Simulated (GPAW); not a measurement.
# Screening of a field by 2H-NbSTe monolayer

Wanted: the out-of-plane polarisability of 2H-NbSTe monolayer.

Calculated with GPAW 26.7.0; GPAW, PAW setups; layer in a repeated cell with vacuum, relaxation of atoms and in-plane cell, in the first sound run; inputs show where later runs differ.

## (1) The starting structure

The cell holds 3 atoms: 1 Te, 1 Nb and 1 S. Its edges and angles: a = 3.620 Å, b = 3.620 Å, c = 19.429 Å, α = 90.0°, β = 90.0°, γ = 120.0°. Vacuum lies along c.

## (2) Relaxing the atoms

Forces are removed first; all later runs use this geometry.

Contents of run.py:

```python
import json
import numpy as np
from ase import Atoms
from ase.filters import FrechetCellFilter
from ase.optimize import BFGS
from gpaw import GPAW, PW

slab = Atoms(
    ['Te', 'Nb', 'S'],
    positions=[
        [-0.00000, 2.09026, 8.00000],
        [0.00000, 0.00000, 9.97540],
        [-0.00000, 2.09026, 11.42899]],
    cell=[[3.62043, 0.0, 0.0], [-1.81022, 3.13539, 0.0], [0.0, 0.0, 19.429]],
    pbc=[True, True, True])

slab.calc = GPAW(mode=PW(600), xc='PBE', kpts={'size': (9, 9, 1), 'gamma': True},
                 occupations={'name': 'fermi-dirac', 'width': 0.05}, nbands='160%',
                 convergence={'density': 1e-05}, maxiter=200,
                 symmetry={'tolerance': 1e-3}, txt='slab.txt')
result = {}
# The in-plane cell is free; stress needs a cell that repeats along all three vectors
path = []
opt = BFGS(FrechetCellFilter(slab, mask=[1, 1, 0, 0, 0, 1]), maxstep=0.2)
opt.attach(lambda: path.append((slab.get_potential_energy(), slab.positions.tolist(), slab.get_forces().tolist())))
result['relaxed'] = bool(opt.run(fmax=0.02, steps=45))
result['path'] = path
result['cell'] = slab.cell.tolist()
print('in-plane lattice', slab.cell.cellpar().round(4)[[0, 1, 5]])
energy = slab.get_potential_energy()
fermi = slab.calc.get_fermi_level()
v = slab.calc.get_electrostatic_potential().mean((0, 1)) - fermi
n = slab.calc.get_pseudo_density().mean((0, 1))
L = slab.cell[2, 2]
z = np.arange(len(v)) * L / len(v)
low, high = slab.positions[:, 2].min(), slab.positions[:, 2].max()
below, above = np.interp([low - 5.8, high + 5.8], z, v)
slopes = [np.interp(x, z, np.gradient(v, z)) for x in (low - 5.8, high + 5.8)]
eps = np.array([[slab.calc.get_eigenvalues(k, s) for k in range(len(slab.calc.get_ibz_k_points()))]
                for s in range(slab.calc.get_number_of_spins())]) - fermi
top, bottom = eps[eps < 0].max(), eps[eps > 0].min()
dipole = slab.get_dipole_moment()[2]
print(f'energy {energy:.4f} eV, Fermi level {fermi:.4f} eV, dipole {dipole:.5f} e A')
print(f'potential 5.8 A off the faces, from the Fermi level: lower {below:.4f} eV, upper {above:.4f} eV')
print(f'slope of the potential there: lower {slopes[0]:.5f}, upper {slopes[1]:.5f} eV/A')
print(f'nearest levels on the mesh: {top:.4f} and {bottom:.4f} eV')
print('magnetic moment', round(slab.get_magnetic_moment(), 3))
result.update(energy=energy, fermi=fermi, dipole=dipole, below=below, above=above, slopes=slopes, edges=[top, bottom],
              z=z.tolist(), v=v.tolist(), n=n.tolist(), positions=slab.positions.tolist(),
              forces=slab.get_forces(apply_constraint=False).tolist(), moments=slab.get_magnetic_moments().tolist())
json.dump(result, open('result.json', 'w'))
```

On the command line:

```bash
$ OMP_NUM_THREADS=1 OPENBLAS_NUM_THREADS=1 python run.py
```

Output:

```text
Step          Energy          fmax
BFGS:    0      -19.789927        0.977409
BFGS:    1      -19.832250        0.796611
BFGS:    2      -19.897989        0.245777
BFGS:    3      -19.899523        0.115838
BFGS:    4      -19.900176        0.088894
BFGS:    5      -19.901352        0.076551
BFGS:    6      -19.901606        0.077076
BFGS:    7      -19.901812        0.039806
BFGS:    8      -19.901861        0.013934
in-plane lattice [  3.5246   3.5246 120.    ]
energy -19.8849 eV, Fermi level -1.1053 eV, dipole -0.05115 e A
potential 5.8 A off the faces, from the Fermi level: lower 5.1407 eV, upper 5.3377 eV
slope of the potential there: lower -0.04400, upper -0.04408 eV/A
nearest levels on the mesh: -0.0284 and 0.0268 eV
magnetic moment 0.0
```

The job ended after 4.4 min (1 thread of Arm Neoverse V1, shared host; peak memory 0.33 GiB).

This step gave:

* dipole along the normal: -0.05115 e·Å
* levels nearest the Fermi level on the mesh: -0.02843, 0.02680 eV from the Fermi level

Electrostatic potential energy of an electron (without an applied field's), less the Fermi level, planar mean against z:

```
z (Å)  electrostatic potential energy of an electron (without an applied field's), less the Fermi level, planar mean (eV)
    0                                                                                                                5.24
    1                                                                                                                5.19
    2                                                                                                                5.15
    3                                                                                                                5.11
    4                                                                                                                5.06
    5                                                                                                                5.01
    6                                                                                                                4.76
    7                                                                                                                1.28
    8                                                                                                               -20.5
    9                                                                                                               -3.12
   10                                                                                                               -17.8
   11                                                                                                               -8.89
   12                                                                                                              -0.409
   13                                                                                                                5.27
   14                                                                                                                5.47
   15                                                                                                                5.43
   16                                                                                                                5.39
   17                                                                                                                5.35
   18                                                                                                                5.30
   19                                                                                                                5.26
```

Pseudo valence density, planar mean against z:

```
z (Å)  pseudo valence density, planar mean (e/Å³)
 0.00                                           0
 0.52                                           0
 1.04                                           0
 1.56                                           0
 2.08                                           0
 2.60                                           0
 3.12                                      3.3e-6
 3.64                                      1.1e-5
 4.16                                      5.3e-5
 4.68                                      2.3e-4
 5.20                                     0.00101
 5.72                                     0.00443
 6.25                                      0.0195
 6.77                                      0.0797
 7.29                                       0.248
 7.81                                       0.188
 8.33                                       0.264
 8.85                                       0.330
 9.37                                       0.408
 9.89                                        1.08
10.41                                       0.679
10.93                                       0.461
11.45                                       0.339
11.97                                       0.266
12.49                                      0.0721
13.01                                      0.0139
13.53                                     0.00259
14.05                                      4.9e-4
14.57                                      9.3e-5
15.09                                      1.9e-5
15.61                                      3.2e-6
16.13                                      1.1e-6
16.65                                           0
17.17                                           0
17.69                                           0
18.21                                           0
18.74                                           0
19.26                                           0
```

The relaxation lowered the energy of the cell by 0.111 eV (energies extrapolated to zero smearing; the optimiser's log prints free energies). The largest force left on a free atom is 0.014 eV/Å.

## (3) The slab's potential

The work function is the vacuum plateau of the electrostatic potential less the Fermi level; a dipole layer lets the two faces have plateaus of their own.

This step: GPAW, PAW setups; slab in vacuum (GPAW 26.7.0).

The cell differs from the one that the last finished run ended in (c 19.429 → 19.356 Å).

Changes to run.py since step 2:

```diff
@@ -3,4 +3,2 @@
 from ase import Atoms
-from ase.filters import FrechetCellFilter
-from ase.optimize import BFGS
 from gpaw import GPAW, PW
@@ -10,21 +8,14 @@
     positions=[
-        [-0.00000, 2.09026, 8.00000],
-        [0.00000, 0.00000, 9.97540],
-        [-0.00000, 2.09026, 11.42899]],
-    cell=[[3.62043, 0.0, 0.0], [-1.81022, 3.13539, 0.0], [0.0, 0.0, 19.429]],
-    pbc=[True, True, True])
+        [-0.00000, 2.03491, 8.00000],
+        [-0.00000, 0.00000, 9.95452],
+        [-0.00000, 2.03491, 11.35634]],
+    cell=[[3.52455, -0.0, 0.0], [-1.76228, 3.05236, 0.0], [0.0, 0.0, 19.3563]],
+    pbc=[True, True, False])
 
-slab.calc = GPAW(mode=PW(600), xc='PBE', kpts={'size': (9, 9, 1), 'gamma': True},
+slab.calc = GPAW(mode=PW(400), xc='PBE', kpts={'size': (9, 9, 1), 'gamma': True},
                  occupations={'name': 'fermi-dirac', 'width': 0.05}, nbands='160%',
                  convergence={'density': 1e-05}, maxiter=200,
+                 poissonsolver={'dipolelayer': 'xy'},
                  symmetry={'tolerance': 1e-3}, txt='slab.txt')
 result = {}
-# The in-plane cell is free; stress needs a cell that repeats along all three vectors
-path = []
-opt = BFGS(FrechetCellFilter(slab, mask=[1, 1, 0, 0, 0, 1]), maxstep=0.2)
-opt.attach(lambda: path.append((slab.get_potential_energy(), slab.positions.tolist(), slab.get_forces().tolist())))
-result['relaxed'] = bool(opt.run(fmax=0.02, steps=45))
-result['path'] = path
-result['cell'] = slab.cell.tolist()
-print('in-plane lattice', slab.cell.cellpar().round(4)[[0, 1, 5]])
 energy = slab.get_potential_energy()
```

Output:

```text
energy -19.8488 eV, Fermi level -1.0948 eV, dipole -0.03653 e A
potential 5.8 A off the faces, from the Fermi level: lower 4.9425 eV, upper 5.5520 eV
slope of the potential there: lower 0.00002, upper -0.00004 eV/A
nearest levels on the mesh: -0.0279 and 0.0269 eV
magnetic moment 0.0
```

Elapsed: 24 s, on 1 thread; peak memory 0.19 GiB.

Numbers from this step:

| Quantity | Value |
| --- | --- |
| dipole along the normal | -0.03653 e·Å |
| levels nearest the Fermi level on the mesh | -0.02794, 0.02690 eV from the Fermi level |
| upper work function | 5.552 eV |
| lower work function | 4.943 eV |

The electrostatic potential energy of an electron (without an applied field's), less the Fermi level, planar mean by z:

z (Å), electrostatic potential energy of an electron (without an applied field's), less the Fermi level, planar mean (eV) and a bar from the least value:
```
      0.0        5.2 ##############################
      0.5        4.9 #############################
      1.0        4.9 #############################
      1.5        4.9 #############################
      2.0        4.9 #############################
      2.5        4.9 #############################
      3.0        4.9 #############################
      3.5        4.9 #############################
      4.0        4.9 #############################
      4.5        4.9 #############################
      5.0        4.9 #############################
      5.5        4.9 #############################
      6.0        4.7 #############################
      6.5        3.9 ############################
      7.0        1.0 #########################
      7.5       -9.0 #############
      8.0      -20.5 
      8.5       -9.7 ############
      9.0       -3.2 ####################
      9.5      -10.1 ############
     10.0      -17.8 ###
     10.5       -9.1 #############
     11.0       -9.5 #############
     11.5      -12.8 #########
     12.0        0.1 ########################
     12.5        4.4 #############################
     13.0        5.3 ##############################
     13.5        5.5 ##############################
     14.0        5.5 ##############################
     14.5        5.6 ##############################
     15.0        5.6 ##############################
     15.5        5.6 ##############################
     16.0        5.6 ##############################
     16.5        5.6 ##############################
     17.0        5.6 ##############################
     17.5        5.6 ##############################
     18.0        5.6 ##############################
     18.5        5.6 ##############################
     19.0        5.5 ##############################
```

Table of pseudo valence density, planar mean by z:

```
z (Å)  pseudo valence density, planar mean (e/Å³)
    4                                      3.9e-5
    5                                      6.5e-4
    6                                      0.0108
    7                                       0.155
    8                                       0.118
    9                                       0.315
   10                                        1.08
   11                                       0.448
   12                                       0.237
   13                                      0.0137
   14                                      5.2e-4
   15                                      2.3e-5
```

The potential is flat to 3.8e-5 eV/Å where it is read, so the vacuum is wide enough.

## (4) In a field

A uniform field along the normal polarises the slab; the atoms stay fixed, so this is the electronic response alone.

Changes to run.py since step 3:

```diff
@@ -4,2 +4,3 @@
 from gpaw import GPAW, PW
+from gpaw.external import ConstantElectricField
 
@@ -18,2 +19,3 @@
                  poissonsolver={'dipolelayer': 'xy'},
+                 external=ConstantElectricField(-0.2, [0, 0, 1]),
                  symmetry={'tolerance': 1e-3}, txt='slab.txt')
```

Output:

```text
energy -19.8628 eV, Fermi level -1.0734 eV, dipole -0.10311 e A
potential 5.8 A off the faces, from the Fermi level: lower 4.3473 eV, upper 6.0816 eV
slope of the potential there: lower 0.00002, upper -0.00003 eV/A
nearest levels on the mesh: -0.0303 and 0.0265 eV
magnetic moment 0.0
```

The job ended after 72 s (1 thread; peak memory 0.27 GiB).

This step gave:

```
dipole along the normal                                         : -0.1031 e·Å
levels nearest the Fermi level on the mesh                      : -0.03031, 0.02648 eV from the Fermi level
potential below the slab, the applied field's own ramp left out : 4.347 eV from the Fermi level
potential above the slab, the applied field's own ramp left out : 6.082 eV from the Fermi level
```

The electrostatic potential energy of an electron (without an applied field's), less the Fermi level, planar mean by z:

```
z (Å)  electrostatic potential energy of an electron (without an applied field's), less the Fermi level, planar mean (eV)
  0.0                                                                                                                5.21
  0.5                                                                                                                4.35
  1.0                                                                                                                4.35
  1.5                                                                                                                4.35
  2.0                                                                                                                4.35
  2.5                                                                                                                4.35
  3.0                                                                                                                4.35
  3.5                                                                                                                4.35
  4.0                                                                                                                4.35
  4.5                                                                                                                4.34
  5.0                                                                                                                4.34
  5.5                                                                                                                4.30
  6.0                                                                                                                4.12
  6.5                                                                                                                3.39
  7.0                                                                                                               0.459
  7.5                                                                                                               -9.43
  8.0                                                                                                               -20.8
  8.5                                                                                                               -9.93
  9.0                                                                                                               -3.29
  9.5                                                                                                               -10.1
 10.0                                                                                                               -17.8
 10.5                                                                                                               -8.92
 11.0                                                                                                               -9.22
 11.5                                                                                                               -12.4
 12.0                                                                                                               0.533
 12.5                                                                                                                4.91
 13.0                                                                                                                5.84
 13.5                                                                                                                6.03
 14.0                                                                                                                6.07
 14.5                                                                                                                6.08
 15.0                                                                                                                6.08
 15.5                                                                                                                6.08
 16.0                                                                                                                6.08
 16.5                                                                                                                6.08
 17.0                                                                                                                6.08
 17.5                                                                                                                6.08
 18.0                                                                                                                6.08
 18.5                                                                                                                6.08
 19.0                                                                                                                5.98
```

The dipole is now -0.103 e Å, against -0.037 in the run without a field.

[end of part 1 of 2]

[Logs are printed without paths, hosts, clocks, repeated set-up lines and the standing remarks that a program may print on its own settings, such as how far it seeks lower states.]

[Hosts, paths, dates, database ids (printed as entryN), source tags and the programs' standing remarks are cut or masked in the printed files.]
